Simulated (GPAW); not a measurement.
## F K-edge XANES of KCdF3 (Pm-3m)

Aim: the near-edge shape at the F K edge of KCdF3 (Pm-3m), and what the core hole does to it.

Calculated with GPAW 26.7.0; X-ray absorption from dipole matrix elements to empty bands, plane-wave PAW LDA.

## Step 1: Starting point

It takes space group Pm-3m (No. 221, cubic). Conventional cell: a = 4.382 Å, b = 4.382 Å, c = 4.382 Å, α = 90.00°, β = 90.00°, γ = 90.00°. Cd has 6 F at 2.19 Å nearest. Nearest to K lie 12 F at 3.10 Å. F has 2 Cd at 2.19 Å and 4 K at 3.10 Å nearest. Farther neighbours and most contacts between anions are not listed.

As a file:

```xyz
5
Lattice="4.3821 0.0000 0.0000 0.0000 4.3821 0.0000 0.0000 0.0000 4.3821" Properties=species:S:1:pos:R:3 pbc="T T T"
Cd    2.1910    2.1910    2.1910
K     0.0000    0.0000    0.0000
F     2.1910    2.1910    0.0000
F     2.1910    0.0000    2.1910
F     0.0000    2.1910    2.1910
```

## Step 2: The field without a hole

The ground state comes first: it tells whether the system has a gap, which decides how the excited electron is treated.

scf.py

```python
import numpy as np
from ase import Atoms
from ase.parallel import parprint, paropen
from gpaw import GPAW, PW, FermiDirac, Mixer, MixerDif, setup_paths
from gpaw.test import gen
setup_paths.insert(0, '.')
gen('F', name='nch1s', xcname='LDA', corehole=(1, 0, 0), write_xml=True)
from gpaw.mpi import world
world.barrier()

atoms = Atoms('CdKF3',
    cell=[[4.38208902, 0, 0],
     [0, 4.38208902, 0],
     [0, 0, 4.38208902]],
    scaled_positions=[[0.5, 0.5, 0.5],
     [0, 0, 0],
     [0.5, 0.5, 0],
     [0.5, 0, 0.5],
     [0, 0.5, 0.5]],
    pbc=True)
atoms.calc = calc = GPAW(legacy_gpaw=True, mode=PW(500, force_complex_dtype=True), xc='LDA', setups={2: 'nch1s'},
    kpts={'size': (6, 6, 6), 'gamma': True}, occupations=FermiDirac(0.05),
    charge=0, mixer=Mixer(0.1, 5, 50), maxiter=150,
    convergence={'density': 0.0001, 'eigenstates': 1e-6}, txt='scf.txt')
energy = atoms.get_potential_energy() + calc.get_reference_energy()
ef = calc.get_fermi_level()
out = dict(energy=energy, fermi=ef, forces=atoms.get_forces().tolist())
parprint(f'all-electron energy {energy:.4f} eV, Fermi level {ef:.4f} eV')
ev = np.array([[calc.get_eigenvalues(k, s) for k in range(len(calc.get_ibz_k_points()))] for s in range(calc.get_number_of_spins())])
out['homo'], out['lumo'], out['counts'] = ev[ev < ef].max(), ev[ev > ef].min(), sorted(set((ev < ef).sum((0, 2)).tolist()))
out['filled'] = (ev[:, 0] < ef).sum(1).tolist()
import json
with paropen('out.json', 'w') as f:
    json.dump(out, f)
```

Launch:

```sh
> OMP_NUM_THREADS=1 mpirun -n 4 gpaw python scf.py
```

Numbers of over 12 decimals in the logs are rounded to 6 here.

The log of the run:

```text
Input parameters:
  convergence: {density: 0.0001,
                eigenstates: 1e-06}
  kpts: {gamma: True,
         size: (6, 6, 6)}
  maxiter: 150
  mixer: {backend: pulay,
          beta: 0.1,
          method: separate,
          nmaxold: 5,
          weight: 50}
  mode: {ecut: 500.0,
         force_complex_dtype: True,
         name: pw}
  occupations: {fixmagmom: False,
                name: fermi-dirac,
                width: 0.05}
  setups: {2: nch1s}

Initialize ...

[... PAW data sets ...]

Reference energy: -176473.513010  # eV

Spin-paired calculation

[... convergence settings ...]
Symmetries present (total): 16
  [... symmetry matrices ...]

216 k-points: 6 x 6 x 6 Monkhorst-Pack grid + [1/12,1/12,1/12]
40 k-points in the irreducible part of the Brillouin zone
       k-points in crystal coordinates                weights
   0:     0.00000000    0.00000000    0.00000000          1/216
   1:     0.00000000    0.00000000    0.16666667          2/216
   2:     0.00000000    0.00000000    0.33333333          2/216
   3:     0.00000000    0.00000000    0.50000000          1/216
   4:     0.16666667    0.00000000    0.00000000          4/216
   5:     0.16666667    0.00000000    0.16666667          8/216
   6:     0.16666667    0.00000000    0.33333333          8/216
   7:     0.16666667    0.00000000    0.50000000          4/216
   8:     0.16666667    0.16666667    0.00000000          4/216
   9:     0.16666667    0.16666667    0.16666667          8/216
          ...
  39:     0.50000000    0.50000000    0.50000000          1/216

Wave functions: Plane wave expansion
  Cutoff energy: 500.000 eV
  Number of coefficients (min, max): 2103, 2176
  Pulay-stress correction: 0.000000 eV/Ang^3 (de/decut=0.000000)
  Using FFTW library
  Wavefunction extrapolation:
    Improved wavefunction reuse through dual PAW basis

Occupation numbers: Fermi-Dirac:
  width: 0.0500  # eV

Eigensolver
   Davidson(niter=2)

Densities:
  Coarse grid: 24*24*24 grid
  Fine grid: 48*48*48 grid
  Total Charge: 0.000000

Density mixing:
  Method: separate
  Backend: pulay
  Linear mixing parameter: 0.1
  old densities: 5
  Width of damping distribution: 1.1
  Damping of long wavelength oscillations: 50

[... Hamiltonian set-up ...]
Number of atoms: 5
Number of atomic orbitals: 26
Number of bands in calculation: 26
Number of valence electrons: 42
Bands to converge: occupied

... initialized

Initializing position-dependent things.

Density initialized from atomic densities
Creating initial wave functions:
  26 bands from LCAO basis set

Positions:
   0 Cd     2.191045    2.191045    2.191045    ( 0.0000,  0.0000,  0.0000)
   1 K      0.000000    0.000000    0.000000    ( 0.0000,  0.0000,  0.0000)
   2 F      2.191045    2.191045    0.000000    ( 0.0000,  0.0000,  0.0000)
   3 F      2.191045    0.000000    2.191045    ( 0.0000,  0.0000,  0.0000)
   4 F      0.000000    2.191045    2.191045    ( 0.0000,  0.0000,  0.0000)

Unit cell:
           periodic     x           y           z      points  spacing
  1. axis:    yes    4.382089    0.000000    0.000000    24     0.1826
  2. axis:    yes    0.000000    4.382089    0.000000    24     0.1826
  3. axis:    yes    0.000000    0.000000    4.382089    24     0.1826

  Lengths:   4.382089   4.382089   4.382089
  Angles:   90.000000  90.000000  90.000000

Effective grid spacing dv^(1/3) = 0.1826

iter:   1   -23.439937
iter:   2   -22.606706   -1.35  -1.20
iter:   3   -21.744168   -0.78  -1.29
iter:   4   -21.697374   -1.87  -1.50
iter:   5   -21.652383   -2.06  -1.91
iter:   6   -21.653415   -2.89  -2.66
iter:   7   -21.649273c  -3.40  -2.58
iter:   8   -21.649992c  -3.55  -3.19
iter:   9   -21.649237c  -3.79  -3.08
iter:  10   -21.649196c  -5.85  -3.67
iter:  11   -21.649197c  -5.68  -4.24c
iter:  12   -21.649194c  -6.22c -4.16c

Converged after 12 iterations.

Dipole moment: (-0.000000, -0.000000, -0.000000) |e|*Ang

Energy contributions relative to reference atoms: (reference = -176473.513010)

Kinetic:        +34.305847
Potential:      -31.006705
External:        +0.000000
XC:             -24.866913
Entropy (-ST):   -0.000000
Local:           -0.081423
SIC:             +0.000000
--------------------------
Free energy:    -21.649194
Extrapolated:   -21.649194

Showing only first 2 kpts
 Kpt  Band  Eigenvalues  Occupancy
  0    19     -1.09428    2.00000
  0    20     -1.09428    2.00000
  0    21      3.50812    0.00000
  0    22      9.03184    0.00000

  1    19     -1.06396    2.00000
  1    20     -1.06396    2.00000
  1    21      3.97947    0.00000
  1    22      8.68413    0.00000

Fermi level: 2.00561

Gap: 2.736 eV
Transition (v -> c):
  (s=0, k=35, n=20, [0.50, 0.33, 0.50]) -> (s=0, k=0, n=21, [0.00, 0.00, 0.00])
Direct/indirect transitions are different
Direct gap: 4.602 eV
Transition at: (s=0, k=0, n=20, [0.00, 0.00, 0.00])

Forces in eV/Ang:
  0 Cd    0.00000   -0.00000    0.00000
  1 K     0.00000    0.00000    0.00000
  2 F     0.00000    0.00000    0.00000
  3 F    -0.00000    0.00000    0.00000
  4 F     0.00000   -0.00000    0.00000
Scalar-relativistic atomic LDA calculation for F (Fluorine, Z=9)
Core hole in 1s state (1s occupation: 2.0)
300 radial gridpoints.
|------------------------------------------------|
|------------------------------------------------|
[... the atom generator's iteration count ...]

Energy contributions:
-------------------------
Kinetic:      +98.924702
XC:            -9.628727
Potential:   -188.480882
-------------------------
Total:        -99.184907

state      eigenvalue         ekin         rmax
-----------------------------------------------
1s^2.0 :   -24.213779    36.855229        0.115
2s^2.0 :    -1.089490     4.159703        0.767
2p^5.0 :    -0.415007     3.378968        0.703
-----------------------------------------------
(units: Bohr and Hartree)

Generating PAW setup
Kinetic energy of the core from tauc = 73.784289
Cutoffs:
rc(s)=1.200
rc(p)=1.200
rc(d)=1.200
rc(vbar)=1.080
rc(comp)=1.200
rc(nct)=1.200

Kinetic energy of the core states: 73.710458
Charge: 0.0
Core electrons: 2.0
Valence electrons: 7.0
Pseudo-core charge: 0.000387
Shape function alpha=6.944
Pseudo-electron charge 6.013308
state    eigenvalue         norm
--------------------------------
2s(2) :    -1.089490     1.062936
*s    :    -0.089490
2p(5) :    -0.415007     0.777410
*p    :     0.584993
*d    :     0.000000
--------------------------------

Diagonalizing with gridspacing h=0.050

state   all-electron     PAW
-------------------------------
2s:      -1.089490    -1.091166
2p:      -0.415007    -0.417133
*d:                    0.051257
*f:                    0.077758
-------------------------------
all-electron energy -176495.1622 eV, Fermi level 2.0056 eV
```

The job ended after 11 s (4 MPI ranks of Intel Xeon Platinum 8488C (Sapphire Rapids), shared host; peak memory 0.2 GiB; 42 s of CPU time).

The mesh shows a gap of 2.74 eV, so the hole is first treated in a charged cell, without the excited electron.

## Step 3: Spectrum without a core hole, F atom 3

This cheap baseline ignores the attraction of the hole: it shows the absorber's empty states as they are in the ground state. The data set with a hole of occupation 0 only carries the core orbital.

The absorber has 2 Cd at 2.19 Å (linear, site symmetry 4/mmm).

xas.py

```python
import numpy as np
from ase import Atoms
from ase.parallel import parprint, paropen
from gpaw import GPAW, PW, FermiDirac, Mixer, MixerDif, setup_paths
from gpaw.test import gen
setup_paths.insert(0, '.')
gen('F', name='nch1s', xcname='LDA', corehole=(1, 0, 0), write_xml=True)
from gpaw.mpi import world
world.barrier()

atoms = Atoms('CdKF3',
    cell=[[4.38208902, 0, 0],
     [0, 4.38208902, 0],
     [0, 0, 4.38208902]],
    scaled_positions=[[0.5, 0.5, 0.5],
     [0, 0, 0],
     [0.5, 0.5, 0],
     [0.5, 0, 0.5],
     [0, 0.5, 0.5]],
    pbc=True)
atoms.calc = calc = GPAW(legacy_gpaw=True, mode=PW(500, force_complex_dtype=True), xc='LDA', setups={2: 'nch1s'},
    kpts={'size': (6, 6, 6), 'gamma': True}, occupations=FermiDirac(0.02),
    charge=0, mixer=Mixer(0.1, 5, 50), maxiter=150,
    convergence={'density': 0.0001, 'eigenstates': 1e-6}, txt='scf.txt')
energy = atoms.get_potential_energy() + calc.get_reference_energy()
ef = calc.get_fermi_level()
out = dict(energy=energy, fermi=ef, forces=atoms.get_forces().tolist())
parprint(f'all-electron energy {energy:.4f} eV, Fermi level {ef:.4f} eV')
ev = np.array([[calc.get_eigenvalues(k, s) for k in range(len(calc.get_ibz_k_points()))] for s in range(calc.get_number_of_spins())])
out['homo'], out['lumo'], out['counts'] = ev[ev < ef].max(), ev[ev > ef].min(), sorted(set((ev < ef).sum((0, 2)).tolist()))
out['filled'] = (ev[:, 0] < ef).sum(1).tolist()

from ase.units import Ha
from gpaw.xas import dipole_matrix_elements
nb = int(calc.get_number_of_electrons() / 2) + 53
top, nb = nb, nb + 8 + nb // 12
nscf = calc.fixed_density(kpts={'size': (5, 5, 5), 'gamma': True}, nbands=nb,
    convergence={'bands': top, 'eigenstates': 5e-3}, maxiter=60, txt='nscf.txt')
cell = atoms.cell.array
ops = [cell.T @ U.T @ np.linalg.inv(cell.T) for U in nscf.wfs.kd.symmetry.op_scc]
filled = [21]  # bands filled in the ground state, by spin
E = np.arange(-25, 34, 0.1)
fwhm = np.interp(E, [4, 25], [0.9, 3.5])
Y, X, zero, highest = 0, 0, 1e9, 1e9
for spin in range(nscf.get_number_of_spins()):
    wfs = nscf.wfs
    mine = wfs.bd.get_slice()  # this rank's bands
    A = dipole_matrix_elements(wfs.setups[2])
    eps = np.zeros((wfs.kd.nibzkpts, nb))
    d = np.zeros((3, A.shape[1], wfs.kd.nibzkpts, nb), complex)
    for kpt in wfs.kpt_u:
        if kpt.s == spin and 2 in kpt.P_ani:
            eps[kpt.k, mine] = kpt.eps_n * Ha
            d[:, :, kpt.k, mine] = (kpt.weight * wfs.nspins / 2) ** 0.5 * np.inner(A, kpt.P_ani[2])
    world.sum(eps)
    world.sum(d)
    T = np.einsum('amkn,bmkn->abkn', d, d.conj()).real
    T = sum(np.einsum('ai,ijkn,bj->abkn', R, T, R) for R in ops) / len(ops)
    empty = np.ones_like(eps, bool) & (np.arange(nb) >= filled[spin])
    zero, highest = min(zero, eps[empty].min()), min(highest, eps[:, top - 1].min())
    lines = [(eps, T, empty)] if spin == 0 else lines + [(eps, T, empty)]
for eps, T, empty in lines:
    f = np.einsum('aakn->akn', T).reshape(3, -1)
    x = eps.ravel() - zero
    w = np.interp(x, E, fwhm) / 2.35482
    g = np.exp(-0.5 * ((E[:, None] - x) / w) ** 2) / (w * (2 * np.pi) ** 0.5)
    Y = Y + (f * empty.ravel()) @ g.T
    X = X + (f * ~empty.ravel()) @ g.T
out.update(E=E.round(2).tolist(), xas=Y.tolist(), xes=X.tolist(), zero=zero, valid=highest - zero, nk=len(eps), nb=nb)
for i in range(0, len(E), 10):
    parprint(f'{E[i]:7.2f}', *(f'{v:10.3e}' for v in Y[:, i]))
import json
with paropen('out.json', 'w') as f:
    json.dump(out, f)
```

Launch:

```sh
> OMP_NUM_THREADS=1 mpirun -n 4 gpaw python xas.py
```

The log of the run:

```text
Input parameters:
  convergence: {density: 0.0001,
                eigenstates: 1e-06}
  kpts: {gamma: True,
         size: (6, 6, 6)}
  maxiter: 150
  mixer: {backend: pulay,
          beta: 0.1,
          method: separate,
          nmaxold: 5,
          weight: 50}
  mode: {ecut: 500.0,
         force_complex_dtype: True,
         name: pw}
  occupations: {fixmagmom: False,
                name: fermi-dirac,
[...]
*p    :     0.584993
*d    :     0.000000
--------------------------------

Diagonalizing with gridspacing h=0.050

state   all-electron     PAW
-------------------------------
2s:      -1.089490    -1.091166
2p:      -0.415007    -0.417133
*d:                    0.051257
*f:                    0.077758
-------------------------------
all-electron energy -176495.1622 eV, Fermi level 1.7556 eV
[...]
32.00  3.299e-05  3.299e-05  6.227e-05
  33.00  3.261e-05  3.261e-05  4.983e-05
[key lines of the parts left out:]
Converged after 12 iterations.
Dipole moment: (-0.000000, -0.000000, -0.000000) |e|*Ang
Free energy:    -21.649194
Fermi level: 1.75560
```

The job ended after 17 s (4 MPI ranks; peak memory 0.25 GiB; 66 s of CPU time).

The F K spectrum, F atom 3, no core hole (energy from the lowest empty level; intensity scaled to a mean of 1 over the first 20 eV):

| E (eV) | intensity |
| --- | --- |
| -2.0 | 0.00 |
| -1.5 | 0.00 |
| -1.0 | 0.00 |
| -0.5 | 0.00 |
| 0.0 | 0.01 |
| 0.5 | 0.07 |
| 1.0 | 0.17 |
| 1.5 | 0.24 |
| 2.0 | 0.44 |
| 2.5 | 0.91 |
| 3.0 | 0.90 |
| 3.5 | 0.94 |
| 4.0 | 0.84 |
| 4.5 | 1.10 |
| 5.0 | 1.47 |
| 5.5 | 1.65 |
| 6.0 | 1.92 |
| 6.5 | 2.40 |
| 7.0 | 2.54 |
| 7.5 | 2.04 |
| 8.0 | 1.38 |
| 8.5 | 1.22 |
| 9.0 | 1.40 |
| 9.5 | 1.54 |
| 10.0 | 1.51 |
| 10.5 | 1.30 |
| 11.0 | 1.01 |
| 11.5 | 0.75 |
| 12.0 | 0.54 |
| 12.5 | 0.40 |
| 13.0 | 0.32 |
| 13.5 | 0.33 |
| 14.0 | 0.42 |
| 14.5 | 0.58 |
| 15.0 | 0.79 |
| 15.5 | 0.99 |
| 16.0 | 1.16 |
| 16.5 | 1.23 |
| 17.0 | 1.20 |
| 17.5 | 1.07 |
| 18.0 | 0.90 |
| 18.5 | 0.73 |
| 19.0 | 0.61 |
| 19.5 | 0.55 |
| 20.0 | 0.54 |
| 20.5 | 0.58 |
| 21.0 | 0.63 |
| 21.5 | 0.70 |
| 22.0 | 0.75 |
| 22.5 | 0.80 |
| 23.0 | 0.84 |
| 23.5 | 0.88 |
| 24.0 | 0.92 |
| 24.5 | 0.97 |
| 25.0 | 1.02 |
| 25.5 | 1.07 |
| 26.0 | 1.12 |
| 26.5 | 1.17 |
| 27.0 | 1.22 |
| 27.5 | 1.28 |
| 28.0 | 1.33 |
| 28.5 | 1.37 |
| 29.0 | 1.39 |
| 29.5 | 1.38 |
| 30.0 | 1.32 |
| 30.5 | 1.25 |
| 31.0 | 1.16 |
| 31.5 | 1.08 |
| 32.0 | 1.00 |

Main maxima below 24 eV (height): 2.7 eV (0.97), 3.5 eV (0.94), 6.9 eV (2.57), 9.7 eV (1.55) and 16.6 eV (1.24). A K edge sees empty p states on the absorber.

The same matrix elements for filled bands give the F K emission of F atom 3 (ground-state approximation; energy from the lowest empty level, largest value 1):

| E (eV) | emission |
| --- | --- |
| -24.00 | 0.00 |
| -23.25 | 0.00 |
| -22.50 | 0.00 |
| -21.75 | 0.00 |
| -21.00 | 0.00 |
| -20.25 | 0.00 |
| -19.50 | 0.00 |
| -18.75 | 0.00 |
| -18.00 | 0.00 |
| -17.25 | 0.00 |
| -16.50 | 0.00 |
| -15.75 | 0.00 |
| -15.00 | 0.00 |
| -14.25 | 0.00 |
| -13.50 | 0.00 |
| -12.75 | 0.00 |
| -12.00 | 0.00 |
| -11.25 | 0.00 |
| -10.50 | 0.00 |
| -9.75 | 0.01 |
| -9.00 | 0.07 |
| -8.25 | 0.09 |
| -7.50 | 0.07 |
| -6.75 | 0.07 |
| -6.00 | 0.15 |
| -5.25 | 0.44 |
| -4.50 | 0.95 |
| -3.75 | 0.25 |
| -3.00 | 0.08 |
| -2.25 | 0.01 |
| -1.50 | 0.00 |
| -0.75 | 0.00 |
| 0.00 | 0.00 |
| 0.75 | 0.00 |
| 1.50 | 0.00 |
| 2.25 | 0.00 |
| 3.00 | 0.00 |

Emission maxima: -4.6 eV (1.00).

## Step 4: Reference energy of the supercell

The photon energy needs a difference of total energies, so the cell and mesh of the coming hole run are first run without a hole.

Edit scf.py of step 2 so:

```diff
@@ -10,14 +10,19 @@
 
-atoms = Atoms('CdKF3',
-    cell=[[4.38208902, 0, 0],
-     [0, 4.38208902, 0],
-     [0, 0, 4.38208902]],
-    scaled_positions=[[0.5, 0.5, 0.5],
+atoms = Atoms('Cd2K2F6',
+    cell=[[4.38208902, 0, 4.38208902],
+     [0, 4.38208902, 4.38208902],
+     [0, -4.38208902, 4.38208902]],
+    scaled_positions=[[0.5, 0.25, 0.75],
+     [0.5, 0.75, 0.25],
      [0, 0, 0],
+     [0, 0.5, 0.5],
+     [0.5, 0, 0.5],
      [0.5, 0.5, 0],
-     [0.5, 0, 0.5],
-     [0, 0.5, 0.5]],
+     [0.5, 0, 0],
+     [0.5, 0.5, 0.5],
+     [0, 0.5, 0],
+     [0, 0, 0.5]],
     pbc=True)
-atoms.calc = calc = GPAW(legacy_gpaw=True, mode=PW(500, force_complex_dtype=True), xc='LDA', setups={2: 'nch1s'},
-    kpts={'size': (6, 6, 6), 'gamma': True}, occupations=FermiDirac(0.05),
+atoms.calc = calc = GPAW(legacy_gpaw=True, mode=PW(500, force_complex_dtype=True), xc='LDA', setups={4: 'nch1s'},
+    kpts={'size': (4, 4, 4), 'gamma': True}, occupations=FermiDirac(0.02),
     charge=0, mixer=Mixer(0.1, 5, 50), maxiter=150,
```

Launch:

```sh
> OMP_NUM_THREADS=1 mpirun -n 4 gpaw python scf.py
```

The log of the run:

```text
Input parameters:
  convergence: {density: 0.0001,
                eigenstates: 1e-06}
  kpts: {gamma: True,
         size: (4, 4, 4)}
  maxiter: 150
  mixer: {backend: pulay,
          beta: 0.1,
          method: separate,
          nmaxold: 5,
          weight: 50}
  mode: {ecut: 500.0,
         force_complex_dtype: True,
         name: pw}
  occupations: {fixmagmom: False,
                name: fermi-dirac,
[...]
2s(2) :    -1.089490     1.062936
*s    :    -0.089490
2p(5) :    -0.415007     0.777410
*p    :     0.584993
*d    :     0.000000
--------------------------------

Diagonalizing with gridspacing h=0.050

state   all-electron     PAW
-------------------------------
2s:      -1.089490    -1.091166
2p:      -0.415007    -0.417133
*d:                    0.051257
*f:                    0.077758
-------------------------------
all-electron energy -352990.3181 eV, Fermi level 1.7558 eV
[key lines of the parts left out:]
Converged after 12 iterations.
Dipole moment: (-0.000000, 0.000000, -0.000000) |e|*Ang
Free energy:    -43.292091
Fermi level: 1.75582
```

It took 18 s on 4 MPI ranks; peak memory 0.26 GiB; 72 s of CPU time.

Reference energy: -352990.318 eV with the cores included.

[end of part 1 of 3]

[Banner, clock and machine lines of the logs are left out without a mark of their own.]

[Logs are printed without paths, hosts, clocks, repeated set-up lines and the standing remarks that a program may print on its own settings, such as how far it seeks lower states.]

[Hosts, paths, dates, database ids (printed as entryN), source tags and the programs' standing remarks are cut or masked in the printed files.]

[Lists of maxima count a maximum above −3 eV only where it reaches 4 % of the highest in the window and stands out from its surroundings by 2 % of it (1.5 % where it reaches 55 %); shoulders and weaker maxima are passed over, and of the rest the first, up to two pre-edge ones and the few strongest are named.]
